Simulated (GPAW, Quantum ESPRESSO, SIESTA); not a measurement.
## zincblende GaAs: electronic free energy of the static lattice less the lowest against volume, fitted and tested on a withheld row

System: zincblende GaAs, 1 Ga and 1 As in the cell, space group F-43m.

Method: Kohn-Sham DFT, PBE, GBRV 1.5 ultrasoft pseudopotentials, plane waves (Quantum ESPRESSO 7.5). Settings shared by all rows: setting pp gbrv-pbe-1.5, setting xc PBE, setting ecut 45, setting ecutrho 270, setting stress on, setting alpha 0.7, setting mix plain, setting width 0.01, setting sym 1, setting ε 1.00e-8, setting k (7, 7, 7), 7×7×7 k-mesh.

Each row is one run; the cell is scaled evenly and the fractional positions agree within 0.0002.

The table, with one value held back (times on 2 MPI ranks of Arm Neoverse V2, shared host):

```
volume (Å³/atom)  electronic free energy of the static lattice less the lowest (meV/atom)   time
          21.863                                                                    34.94  5.2 s
          22.338                                                                    18.98    7 s
          22.813                                                                     8.25  7.1 s
          23.288                                                                     2.08  7.2 s
          23.764                                                                     0.00  7.5 s
          24.239                                                                     1.53  7.4 s
          24.714                                                                     5.97  8.3 s
           25.19                                                                    13.28  8.7 s
          25.665                                                                        ?  8.6 s
```

Q: Fit the rows given and predict the electronic free energy of the static lattice less the lowest at volume = 25.665 Å³/atom.

**Law.** Energy against volume follows the Birch–Murnaghan form, which is a polynomial in the Eulerian strain: third order, a cubic in t = (V/23.764)^(−2/3) − 1. In symbols, E = c0 + c1 t + c2 t² + c3 t³, with electronic free energy of the static lattice less the lowest in meV/atom.

**Fit.** Least squares on 8 rows gives c0 = 0.018862, c1 = 17.9926, c2 = 9910.75 and c3 = 8146.8.

```
volume (Å³/atom)          t  computed     fit  computed − fit
          21.863   0.057158     34.94  34.947          -0.007
          22.338   0.042118     18.98  18.966           0.014
          22.813   0.027602      8.25   8.237           0.013
          23.288    0.01358      2.08   2.111          -0.031
          23.764          0      0.00   0.019          -0.019
          24.239  -0.013107      1.53   1.467           0.063
          24.714  -0.025794      5.97   6.009          -0.039
           25.19  -0.038105     13.28  13.273           0.007
```

The slope vanishes at t = -9.09e-4, so the minimum lies at V = 23.764 × (1 + t)^(−3/2) = 23.8 Å³/atom. There B = V d²E/dV² = (4/9)(1 + t)² (d²E/dt²) / V = 59.1 GPa.

**Prediction.** At volume = 25.665 Å³/atom, t = -0.05001, so the law predicts 22.887 meV/atom. The computed value is 23.24 meV/atom, 0.353 above the prediction. The row lies beyond the fitted rows, so this is an extrapolation. The miss is 12 times the rms residual of the fit, 0.030.

[Logs are printed without paths, hosts, clocks, repeated set-up lines and the standing remarks that a program may print on its own settings, such as how far it seeks lower states.]

[Hosts, paths, dates, database ids (printed as entryN), source tags and the programs' standing remarks are cut or masked in the printed files.]
